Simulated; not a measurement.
# Sensitivity of the G0W0 gap of In2S3 (alpha (ferroelectric) quintuple layer)

Aim: change settings of a G0W0 run on In2S3 (alpha (ferroelectric) quintuple layer) and see what moves.

Main program and level: unnamed code; G0W0 on PBE, plane waves, PAW; PAW set soft_1.

Most raw output is cut from this account.

In doubt: GW ran without a cut-off Coulomb interaction for the vacuum (step 4), so the values of those runs are not to be relied on.

## 1. The structure

The cell holds 5 atoms: 3 S and 2 In. Its edges and angles: a = 3.928 Å, b = 3.928 Å, c = 36.000 Å, α = 90.0°, β = 90.0°, γ = 120.0°. Vacuum lies along c.

The structure was relaxed with PBE. The runs that relaxed it are not among those shown. The Coulomb interaction is cut off across the vacuum.

## 2. The base run: 3×3×1 mesh, 266 empty bands, screening to 39 eV, PAW set soft_1 files

G0W0 replaces the xc potential by the self-energy, built once from these orbitals. Only a window of levels is corrected, while the sums run over the empty bands that the input names. This step takes PAW set soft_1 files.

Contents of input.yaml:

```yaml
crystal:
  lattice:
    - [3.9282506476, 0.0, 0.0]
    - [-1.9641253238, 3.4019648532, 0.0]
    - [0.0, 0.0, 36.0]
  atoms:
    - { symbol: S, position: [0.0, 0.0, 0.5887196064] }
    - { symbol: In, position: [0.3333333333, 0.6666666667, 0.556910263] }
    - { symbol: S, position: [0.3333333333, 0.6666666667, 0.4899524445] }
    - { symbol: In, position: [0.6666666667, 0.3333333333, 0.4447560755] }
    - { symbol: S, position: [0.0, 0.0, 0.4112803936] }
  periodic: [true, true, false]
kpoints:
  mp_grid: { grid: [3, 3, 1] }
hamiltonian:
  xc: pbe
  pseudopotentials: { kind: paw, paw: { folder: soft_1 } }
scf:
  occupations: { method: fixed }
gw:
  n_empty_bands: 266
  ecut_chi: 39.0
  qp_bands: [v2, c2]
  qp_kpoints: band_edges
  screening: { model: contour_deformation }
```

Started as:

```bash
$ dft run input.yaml --threads 4 --pin off --max-ram 17510MiB --backend cpu --events-out ev --progress --plain --runs-dir out
```

It took 33 s on 4 threads of Arm Neoverse V2, shared host; peak memory 2.4 GiB.

Numbers from this step:

```yaml
bands_summed: 288
plane_waves_in_the_screening_matrix: 217
q_points_in_the_mesh: 9
g0w0_gap_on_the_mesh: 2.029 eV
k_of_the_valence_top: 0, 0.3333, 0
k_of_the_conduction_bottom: 0, 0, 0
starting_gap_on_the_mesh: 1.228 eV
z_at_the_valence_top: 0.7167
z_at_the_conduction_bottom: 0.7527
least_direct_g0w0_gap_on_the_computed_points: 2.043 eV
```

The gap on the mesh goes from 1.23 eV to 2.03 eV, a correction of +0.80 eV. Between the two edge states, bare exchange in place of the xc potential would open the gap by 6.43 eV, and correlation takes back 5.63 eV.

## 3. Variant: taller cell

The cell differs from the one that the last finished run ended in (c 36.000 → 48.000 Å).

input.yaml, the sections that differ from step 2:

```yaml
crystal:
  lattice:
    - [3.9282506476, 0.0, 0.0]
    - [-1.9641253238, 3.4019648532, 0.0]
    - [0.0, 0.0, 48.0]
  atoms:
    - { symbol: S, position: [0.0, 0.0, 0.5665397048] }
    - { symbol: In, position: [0.3333333333, 0.6666666667, 0.5426826973] }
    - { symbol: S, position: [0.3333333333, 0.6666666667, 0.4924643334] }
    - { symbol: In, position: [0.6666666667, 0.3333333333, 0.4585670566] }
    - { symbol: S, position: [0.0, 0.0, 0.4334602952] }
  periodic: [true, true, false]
gw:
  n_empty_bands: 354
  ecut_chi: 39.0
  qp_bands: [v2, c2]
  qp_kpoints: band_edges
  screening: { model: contour_deformation }
# kpoints, hamiltonian, scf: as in step 2
```

Run time: 60 s. Hardware: 4 threads; peak memory 3.7 GiB.

The G0W0 gap on the mesh is 2.030 eV.

Against the base:

| setting | base | variant |
| --- | --- | --- |
| empty bands | 266 | 354 |
| cell height (Å) | 36.0 | 48.0 |

| quantity | variant | base |
| --- | --- | --- |
| starting gap on the mesh | 1.228 | 1.228 |
| G0W0 gap on the mesh | 2.030 | 2.029 |
| least direct G0W0 gap on the computed points | 2.043 | 2.043 |
| Z at the valence top | 0.717 | 0.717 |
| Z at the conduction bottom | 0.753 | 0.753 |

## 4. Variant: repeated sheets, Coulomb interaction not cut

The cell differs from the one that the last finished run ended in (c 48.000 → 14.400 Å).

input.yaml, the sections that differ from step 3:

```yaml
crystal:
  lattice:
    - [3.9282506476, 0.0, 0.0]
    - [-1.9641253238, 3.4019648532, 0.0]
    - [0.0, 0.0, 14.4]
  atoms:
    - { symbol: S, position: [0.0, 0.0, 0.721799016] }
    - { symbol: In, position: [0.3333333333, 0.6666666667, 0.6422756575] }
    - { symbol: S, position: [0.3333333333, 0.6666666667, 0.4748811112] }
    - { symbol: In, position: [0.6666666667, 0.3333333333, 0.3618901887] }
    - { symbol: S, position: [0.0, 0.0, 0.278200984] }
  periodic: [true, true, true]
gw:
  n_empty_bands: 106
  ecut_chi: 39.0
  qp_bands: [v2, c2]
  qp_kpoints: band_edges
  screening: { model: contour_deformation }
# kpoints, hamiltonian, scf: as in step 3
```

Wall time 3.9 s (4 threads); peak memory 0.65 GiB.

Against the base:

| setting | base | variant |
| --- | --- | --- |
| empty bands | 266 | 106 |
| cell height (Å) | 36.0 | 14.4 |
| Coulomb cut-off | across the vacuum | none |

| quantity | variant | base |
| --- | --- | --- |
| starting gap on the mesh | 1.291 | 1.228 |
| G0W0 gap on the mesh | 2.162 | 2.029 |
| least direct G0W0 gap on the computed points | 2.174 | 2.043 |
| Z at the valence top | 0.722 | 0.717 |
| Z at the conduction bottom | 0.758 | 0.753 |

## 5. Summary of results

```yaml
base: 2.03 eV, 33 s
taller_cell: 2.03 eV, 60 s
repeated_sheets_coulomb_interaction_not_cut: 2.16 eV, 3.9 s
```

Taller cell: the gap moves by +0.001 eV. The variant differs from the base in empty bands and cell height together, so the change can't be laid to one of them. Repeated sheets, Coulomb interaction not cut: the gap moves by +0.13 eV and the time by a factor of 0.12; such settings are too crude to quote. The variant differs from the base in empty bands, cell height and Coulomb cut-off together, so the change can't be laid to one of them. All runs here use a coarse mesh and modest cutoffs; they test settings and are not final values. Mesh or cutoff lie under what a gap needs, so these runs test behaviour and cost; their gaps are not to be quoted. The mesh in the plane is coarse for a sheet; gap and any exciton binding can still move on denser ones. The many-body steps are scalar-relativistic: spin-orbit coupling is not in them.

[Paths, hosts, dates, memory and timing lines, banners, echoed tables and standing remarks are left out of the program output.]

[Logs are printed without paths, hosts, clocks, repeated set-up lines and the standing remarks that a program may print on its own settings, such as how far it seeks lower states.]

[Runs of the session that timed out or met a known fault of the program may be left out.]

[Cells called generated may have been cut or substituted from an entry of the Crystallography Open Database or the Materials Project.]

[Hosts, paths, dates, database ids (printed as entryN), source tags and the programs' standing remarks are cut or masked in the printed files.]
